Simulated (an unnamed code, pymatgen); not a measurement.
## ZrNbBN: calculated diffraction lines

Space group R3m (no. 160), a = 3.2638 Å, c = 16.1093 Å.

```csv
site,atom,x,y,z
3a,Nb,0,0,0.2492
3a,Zr,2/3,1/3,0.0850
3a,N,1/3,2/3,0.1692
3a,B,2/3,1/3,0.3288
```

A made-up structure: cell and coordinates come from a PBE relaxation of a made-up starting structure.

Predict the lines for neutrons of λ = 2.52 Å (absorption by B left out), 5° to 120° (lines of intensity 2 or more), with isotropic B of 0.43 Å² (Nb), 0.47 Å² (Zr), 0.69 Å² (N) and 0.61 Å² (B).

| 2θ (°) | d (Å) | I | hkl |
| --- | --- | --- | --- |
| 27.142 | 5.3698 | 3.9 | 003 |
| 53.819 | 2.7840 | 2.6 | 101 |
| 65.996 | 2.3136 | 100.0 | 104 |
| 89.826 | 1.7846 | 2.2 | 107 |
| 100.399 | 1.6400 | 61.8 | 018 |
| 101.087 | 1.6319 | 62.6 | 110 |
| 107.603 | 1.5614 | 2.8 | 113 |

The strongest lines are 104 at 66.00°, 110 at 101.09° and 018 at 100.40°. These are simulated lines (pymatgen; kinematic powder neutron diffraction, constant wavelength, bound coherent scattering lengths of natural elements, Lorentz factor 1/(sin² θ cos θ), nuclear scattering alone). In this Laue class inequivalent planes fall at the same angle; a line is named by one strong member, which may differ between radiations.

Intensity goes as |F|² × multiplicity × Lorentz factor, with F = Σ b exp(−B s²) × Σ exp 2πi(hx + ky + lz) over the elements, s = sin θ/λ (b in fm):

| hkl | s (Å⁻¹) | Nb: b·T × phase sum | Zr: b·T × phase sum | N: b·T × phase sum | B: b·T × phase sum | abs F | m | L | I |
| --- | --- | --- | --- | --- | --- | --- | --- | --- | --- |
| 104 | 0.216 | 6.91 × (3.00-0.06i) | 7.00 × (3.00+0.12i) | 9.06 × (2.99+0.19i) | 5.15 × (2.98-0.34i) | 84.2 | 6 | 4.0 | 100.0 |
| 101 | 0.180 | 6.96 × (0.01+3.00i) | 7.05 × (0.03-3.00i) | 9.15 × (-3.00-0.05i) | 5.20 × (3.00-0.08i) | 11.6 | 6 | 5.5 | 2.6 |
| 003 | 0.093 | 7.03 × (-0.04-3.00i) | 7.13 × (-0.09+3.00i) | 9.30 × (-3.00-0.14i) | 5.27 × (2.99-0.25i) | 13.3 | 2 | 18.7 | 3.9 |

For 104, |F| is 100 % of what all atoms in phase would give; for 101 it is 14 %.

Measured cost of the runs behind these results (ZrNbBN), all on 4 threads of Arm Neoverse V2, shared host:

| program | run | level | atoms | k-mesh | cutoff | wall time |
| --- | --- | --- | --- | --- | --- | --- |
| pymatgen | neutron powder pattern | – | – | – | – | 1.1 s |
| unnamed code | cell relaxation | PBE | 4 | 10×10×10 | 420 eV | 22 s |

[Logs are printed without paths, hosts, clocks, repeated set-up lines and the standing remarks that a program may print on its own settings, such as how far it seeks lower states.]

[A formula made up here can match a known compound.]
